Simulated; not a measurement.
# Simulated STM of 2H-CrSTe on Al(111), part 2 of 2

What would an STM show on 2H-CrSTe on Al(111) at several biases?

Plane-wave DFT, PBE-D3(BJ), built-in PAW (the session's first sound run).

So far, work function, upper face (eV): step 2 (relaxing the slab) 5.48; step 3 (band densities for the images) 5.48.

### 4. Another functional: hamiltonian.xc = "r2scan"

This step: plane-wave DFT, r2SCAN, built-in PAW; Tersoff-Hamann images, but for the change named below.

The geometry is kept and the functional is r2SCAN; other changes against the main runs: but for the change named below files, cutoff 420 → 500 and no dispersion term, which doesn't act on the electrons.

Contents of input.yaml:

```yaml
crystal:
  lattice:
    - [5.8283509675, 0.0, 0.0]
    - [-2.9141754837, 5.0475, 0.0]
    - [0.0, 0.0, 30.0884168657]
  atoms:
    - { symbol: Al, position: [0.0, 0.0, 0.282500739] }
    - { symbol: Al, position: [0.0, 0.5, 0.282500739] }
    - { symbol: Al, position: [0.5, 0.0, 0.282500739] }
    - { symbol: Al, position: [0.5, 0.5, 0.282500739] }
    - { symbol: Al, position: [0.3333333333, 0.1666666667, 0.3602139866] }
    - { symbol: Al, position: [0.3333333333, 0.6666666667, 0.3602139866] }
    - { symbol: Al, position: [0.8333333333, 0.1666666667, 0.3602139866] }
    - { symbol: Al, position: [0.8333333333, 0.6666666667, 0.3602139866] }
[... 13 atom lines left out ...]
    - { symbol: Cr, position: [0.1622202795, 0.1621215399, 0.6644092108] }
    - { symbol: S, position: [0.5, 0.5, 0.7065102338] }
    - { symbol: S, position: [0.8333333333, 0.1666666667, 0.7072791159] }
    - { symbol: S, position: [0.1666666667, 0.8333333333, 0.7073053615] }
kpoints:
  mp_grid: { grid: [12, 12, 1] }
hamiltonian:
  xc: r2scan
scf:
  occupations: { method: fermi_dirac, width: 0.05 }
  convergence: { dr2_threshold: 1.0e-09 }
  n_extra_bands: 46
efield:
  axis: 3
  dipole_correction: true
  ramp_position: 0.97
  ramp_width: 0.06
output:
  band_densities: [{ e_range: [-1.0, 0] }, { e_range: [0, 1.0] }]
  write_potential: true
  write_density: true
  volumetric_format: npy
```

Launch:

```bash
> dft run input.yaml --threads 4 --pin off --max-ram 12288MiB --backend cpu --events-out ev --progress --plain --runs-dir out
```

Run time: 4.8 min. Hardware: 4 threads of Arm Neoverse V1, shared host; peak memory 7.1 GiB; 19 min of CPU time.

This step gave:

```
energy at zero smearing        : -42494.8607 eV
work function, upper face      : 5.662 eV
work function, lower face      : 4.050 eV
dipole along the normal        : -0.2621 e·Å
decay constant at -1 V         : 1.357 Å⁻¹
decay constant at +1 V         : 1.237 Å⁻¹
step between the vacuum levels : 1.612 eV
```

Tip height over the top atom over a1 and a2. Constant current at the density 5.926e-05 e/Å^3, sample bias -1 V.

Ten even steps from '_' (2.66 Å) to '@' (3.20 Å):
```
====++**##%%%%####++==----==++****####**++====
++**##%%@@@@%%%%##++--::::--==++++++++++======
**##%%@@@@@@@@%%**++::......--==============++
##%%@@@@@@@@@@##**--..____..::--======--==++**
##%%@@@@@@@@%%**++::____..::--============++##
##%%@@@@@@%%##++--::..::--====++++========++##
##%%%%%%%%##**==--::--==++******++++======++**
**########**++==--==++**########**++==--==++**
++******++++======++####%%%%%%##**==--::--==++
==++++++========**##%%@@@@@@%%##**==::....--==
--============++##%%@@@@@@@@%%##++--..__..::--
--==========++**##%%@@@@@@@@##**==::____..::--
============++**%%%%@@@@@@%%##++--..__..::--==
++++++======++**##%%%%%%%%##++==::::::--++++++
****++==--==++**####%%####**==------++****####
##**++------==++********++========++**##%%%%##
##**==--::::--==++++++++======++**##%%@@@@%%%%
##++--..__..::--==============**##%%@@@@@@@@%%
##++::______::----==========++##%%@@@@@@@@@@##
**--..____..--============++**##%%@@@@@@@@%%**
==--....::--==++++++======++**##%%@@@@@@%%##++
--::----++++******++======++**##%%%%%%%%##**==
----==**########**++==----==++**########**++==
```
Columns: a1 from 0 to 0.978; rows upwards: a2 from 0 to 0.978.

Tip height over the top atom over a1 and a2. Constant current at the density 4.544e-05 e/Å^3, sample bias +1 V.

Values in Å, 12 rows by 16 columns, each cell a mean:
```
2.97 3.01 3.07 3.10 3.10 3.06 3.01 2.94 2.92 2.95 2.99 3.01 3.01 2.99 2.96 2.95
3.03 3.09 3.14 3.15 3.12 3.06 2.98 2.90 2.88 2.90 2.93 2.94 2.94 2.93 2.94 2.98
3.07 3.12 3.14 3.13 3.08 3.00 2.92 2.87 2.88 2.91 2.93 2.93 2.92 2.92 2.96 3.02
3.06 3.09 3.09 3.06 3.00 2.94 2.91 2.93 2.96 2.99 2.99 2.96 2.93 2.93 2.96 3.02
3.00 3.02 3.00 2.97 2.94 2.94 2.97 3.02 3.06 3.06 3.03 2.98 2.93 2.91 2.93 2.97
2.95 2.95 2.93 2.92 2.93 2.98 3.04 3.09 3.10 3.08 3.03 2.95 2.89 2.87 2.90 2.93
2.96 2.95 2.92 2.92 2.96 3.02 3.07 3.09 3.09 3.04 2.98 2.91 2.88 2.90 2.93 2.96
3.02 2.98 2.93 2.92 2.96 3.01 3.04 3.05 3.02 2.97 2.93 2.92 2.95 3.00 3.03 3.03
3.05 2.98 2.92 2.90 2.92 2.95 2.97 2.97 2.95 2.93 2.94 3.00 3.06 3.10 3.11 3.09
3.03 2.95 2.88 2.87 2.89 2.92 2.93 2.92 2.92 2.95 3.00 3.07 3.13 3.15 3.13 3.08
2.97 2.91 2.89 2.91 2.94 2.96 2.95 2.93 2.93 2.98 3.04 3.10 3.13 3.13 3.09 3.03
2.94 2.95 2.99 3.02 3.04 3.03 3.00 2.95 2.94 2.98 3.03 3.07 3.08 3.06 3.01 2.96
```
Columns: a1 from 0 to 0.978; rows upwards: a2 from 0 to 0.978.

The work function comes to 5.66 eV, +0.18 eV from the first level.

### 5. Another functional: hamiltonian.xc = "lda"

This step: plane-wave DFT, LDA, built-in PAW; Tersoff-Hamann images, but for the change named below.

The geometry is kept and the functional is LDA; other changes against the main runs: but for the change named below files and no dispersion term, which doesn't act on the electrons.

Edit input.yaml of step 4 so:

```diff
@@ -34,3 +34,3 @@
 hamiltonian:
-  xc: r2scan
+  xc: lda
 scf:
```

Elapsed: 2.4 min, on 4 threads; peak memory 4.6 GiB.

This step gave:

| Quantity | Value |
| --- | --- |
| energy at zero smearing | -41264.7142 eV |
| work function, upper face | 5.706 eV |
| work function, lower face | 4.170 eV |
| dipole along the normal | -0.2497 e·Å |
| decay constant at -1 V | 1.342 Å⁻¹ |
| decay constant at +1 V | 1.227 Å⁻¹ |
| step between the vacuum levels | 1.536 eV |

Tip height over the top atom over a1 and a2. Constant current at the density 7.055e-05 e/Å^3, sample bias -1 V.

Ten even steps from '_' (2.67 Å) to '@' (3.20 Å):
```
==++##%%%%%%%%##++==::::==++******++====
++##%%@@@@@@%%##++::....::====++========
##%%@@@@@@@@%%**==..____::--==========++
##%%@@@@@@%%##++::____..----==========**
##%%@@@@%%##**==::..::--==++++======++**
##%%%%%%##**==------++********++======**
**######**++==--==**########**++----==++
++++++++======++**##%%%%%%##**==--::::==
============++**##%%@@@@%%##**--..__..::
--==========**##%%@@@@@@%%##++::____..::
==========++**##%%@@@@%%##**--..__..::==
++++======++**##%%%%%%##**==--::::==++++
##**++==--==**########**++----==++**####
##**==------++********++======**##%%%%%%
##**==::..::--==++++======++**##%%@@@@%%
##++::____..----==========**##%%@@@@@@%%
**==..____::--==========++##%%@@@@@@@@%%
++::....::====++========++##%%@@@@@@%%##
==::::==++******++======++##%%%%%%%%##++
--==++**########++==--==++**########++==
```
Columns: a1 from 0 to 0.95; rows upwards: a2 from 0 to 0.95.

Tip height over the top atom over a1 and a2. Constant current at the density 5.725e-05 e/Å^3, sample bias +1 V.

Ten even steps from '_' (2.85 Å) to '@' (3.16 Å):
```
--==**##%%%%##**==--::::--==++++====--::
==**%%@@@@@@%%**==::__....::------::::--
++##@@@@@@@@##++--..____..::::::::::::==
**%%@@@@@@%%**==..______..::::::..::--==
##%%@@@@%%##++::..__..::::----::::::--++
**##%%##**++--::..::--========--::::--++
++****++==--::::--==++****++==--::::::==
========--::::--==**######**==--......--
------::::::--==**##%%%%##**==::____..::
::::::::..::==++##%%%%%%##++--..______::
----::::::--==**##%%%%##**==::____..::--
====--::::--==**######**==::......--====
**==--::::::==++****++==--::::::==++****
**++--::..::--========--::::--++**##%%##
##++::..__..::------::::::--++##%%@@@@%%
**==..______..::::::..::--==**%%@@@@@@%%
++--..____..::::::::::::==**##@@@@@@@@##
==::__....::------::::--==**%%@@@@@@%%**
--::::--==++++====--::--==**##%%%%##**==
::--==++**##**++==--::--==++**##****==--
```
Columns: a1 from 0 to 0.95; rows upwards: a2 from 0 to 0.95.

The work function comes to 5.71 eV, +0.22 eV from the first level.

### 6. A changed input

This step: plane-wave DFT, PBE-D3(BJ), built-in PAW; Tersoff-Hamann images.

A run with a changed input: it repeats the earlier run that gave the images with kpoints.mp_grid.grid from [12, 12, 1] to [3, 3, 1]; its output block differs too.

Edit input.yaml of step 5 so:

```diff
@@ -32,5 +32,6 @@
 kpoints:
-  mp_grid: { grid: [12, 12, 1] }
+  mp_grid: { grid: [3, 3, 1] }
 hamiltonian:
-  xc: lda
+  xc: pbe
+  dispersion: d3bj
 scf:
```

Elapsed: 17 s, on 4 threads; peak memory 1.8 GiB; 66 s of CPU time.

```
                                  quantity  this run  earlier run  difference
            work function, upper face (eV)     5.492        5.483      0.0089
            work function, lower face (eV)     3.959        4.007      -0.048
             dipole along the normal (e·Å)   -0.2493      -0.2400     -0.0093
              decay constant at -1 V (Å⁻¹)     1.333        1.313       0.020
corrugation at -1 V, setpoint from 3 Å (Å)    0.5959       0.5558       0.040
              decay constant at +1 V (Å⁻¹)     1.189        1.196     -0.0065
corrugation at +1 V, setpoint from 3 Å (Å)    0.3184       0.3217     -0.0033
```

What moves beyond 0.01 in its unit (for the dipole 0.5 % and 5e-5 e·Å, for corrugations under 0.1 Å a tenth of their size): dipole along the normal (-0.00926 e·Å), work function, lower face (-0.0481 eV), corrugation at -1 V, setpoint from 3 Å (+0.0401 Å) and decay constant at -1 V (+0.0201 Å⁻¹).

The change shows in the results, which are not taken further.

### 7. Varying the input: scf.convergence.dr2_threshold = 1e-06

Another changed input: it repeats the earlier run that gave the images with scf.convergence.dr2_threshold from 1e-09 to 1e-06; its output block differs too.

Edit input.yaml of step 6 so:

```diff
@@ -32,3 +32,3 @@
 kpoints:
-  mp_grid: { grid: [3, 3, 1] }
+  mp_grid: { grid: [12, 12, 1] }
 hamiltonian:
@@ -38,3 +38,3 @@
   occupations: { method: fermi_dirac, width: 0.05 }
-  convergence: { dr2_threshold: 1.0e-09 }
+  convergence: { dr2_threshold: 1.0e-06 }
   n_extra_bands: 46
```

The job ended after 2.3 min (4 threads; peak memory 4.6 GiB).

This step gave:

* energy at zero smearing: -42386.7969 eV
* work function, upper face: 5.480 eV
* work function, lower face: 4.010 eV
* dipole along the normal: -0.2389 e·Å
* decay constant at -1 V: 1.313 Å⁻¹
* decay constant at +1 V: 1.196 Å⁻¹
* step between the vacuum levels: 1.470 eV

Tip height over the top atom over a1 and a2. Constant current at the density 7.301e-05 e/Å^3, sample bias -1 V.

Ten even steps from '_' (2.66 Å) to '@' (3.20 Å):
```
==++##%%%%%%%%##++==::::==++******++====
**##%%@@@@@@%%##++::....::====++========
##%%@@@@@@@@%%**==..____::--==========++
##%%@@@@@@%%##++::____..----==========**
##%%@@@@%%##**==::..::--==++++======++**
##%%%%%%##**==------++********++======**
**######**++======**####%%##**++==--==++
++++**++======++**##%%@@%%%%**==--::::==
============++**%%@@@@@@@@##**--..__..::
--==========**##%%@@@@@@%%##++::____..::
==========++**%%@@@@@@@@##**--..__..::==
**++======++**##%%@@%%%%**==--::::==++++
##**++==--==**####%%##**++----==++**####
##**==------++********++======**##%%%%%%
##**==::..::--==++++======++**##%%@@@@%%
##++::____..--============**##%%@@@@@@%%
**==..____::--==========++##%%@@@@@@@@%%
++::....::====++========**##%%@@@@@@%%##
==::::==++******++======++##%%%%%%%%##++
--==++**########**==--==++**########**==
```
Columns: a1 from 0 to 0.95; rows upwards: a2 from 0 to 0.95.

Tip height over the top atom over a1 and a2. Constant current at the density 5.970e-05 e/Å^3, sample bias +1 V.

Ten even steps from '0' (2.85 Å) to '9' (3.16 Å):
```
34678876432234554432
46899986420112333223
67999975310012221124
68999864100012221234
78998752101223322235
67876532123444332235
56664322245665432224
44443223467776421113
33322234678876420012
22211235788875310002
33212346788764200123
44322346777642111344
64322245665432224566
65321234443322356787
75210122332223578998
64100012221134689998
53100122221246799997
42011233322346899986
32234554432346788764
23456766432345676643
```
Columns: a1 from 0 to 0.95; rows upwards: a2 from 0 to 0.95.

```
                                  quantity  this run  earlier run  difference
            work function, upper face (eV)     5.480        5.483     -0.0032
            work function, lower face (eV)     4.010        4.007      0.0033
             dipole along the normal (e·Å)   -0.2389      -0.2400      0.0011
              decay constant at -1 V (Å⁻¹)     1.313        1.313      8.3e-5
corrugation at -1 V, setpoint from 3 Å (Å)    0.5558       0.5558      3.2e-6
              decay constant at +1 V (Å⁻¹)     1.196        1.196      8.2e-6
corrugation at +1 V, setpoint from 3 Å (Å)    0.3217       0.3217     -2.0e-5
```

Nothing in the table moves by 0.01 in its unit (for the dipole 0.5 % and 5e-5 e·Å). The run took 9 SCF cycles against 12.

### 8. Summary of results

```
work function                                                       : 5.48 eV
filled states, sample bias -0.3 V, setpoint the mean density at 3 Å : corrugation 0.33 Å, highest over S
filled states, sample bias -0.3 V, setpoint the mean density at 5 Å : corrugation 0.045 Å, highest over S
filled states, sample bias -1 V, setpoint the mean density at 3 Å   : corrugation 0.56 Å, highest over S
filled states, sample bias -1 V, setpoint the mean density at 5 Å   : corrugation 0.10 Å, highest over S
filled states, sample bias -2 V, setpoint the mean density at 3 Å   : corrugation 0.52 Å, highest over S
filled states, sample bias -2 V, setpoint the mean density at 5 Å   : corrugation 0.10 Å, highest over S
empty states, sample bias +0.3 V, setpoint the mean density at 3 Å  : corrugation 0.23 Å, highest over S
empty states, sample bias +0.3 V, setpoint the mean density at 5 Å  : corrugation 0.029 Å, highest over S
empty states, sample bias +1 V, setpoint the mean density at 3 Å    : corrugation 0.32 Å, highest over S
empty states, sample bias +1 V, setpoint the mean density at 5 Å    : corrugation 0.059 Å, highest over S
empty states, sample bias +2 V, setpoint the mean density at 3 Å    : corrugation 0.18 Å, highest over S
empty states, sample bias +2 V, setpoint the mean density at 5 Å    : corrugation 0.027 Å, highest over S
```

In words: The bright spots lie over S in the filled states and over S in the empty states, with corrugations from 0.027 to 0.56 Å. Between 3 and 5 Å the density falls as exp(−2κz) with κ from 1.13 to 1.34 Å⁻¹, so the current drops by a factor of 9.5 to 15 per ångström. The Tersoff-Hamann model takes an s-wave tip and leaves out forces between tip and sample. The metal is strained in the plane to fit the layer, and one registry was run. The main runs have no spin polarisation; a magnetic state could lie lower and would change these results. Spin-orbit coupling is left out, which matters for the bands of elements this heavy.

[Logs are printed without paths, hosts, clocks, repeated set-up lines and the standing remarks that a program may print on its own settings, such as how far it seeks lower states.]

[Hosts, paths, dates, database ids (printed as entryN), source tags and the programs' standing remarks are cut or masked in the printed files.]
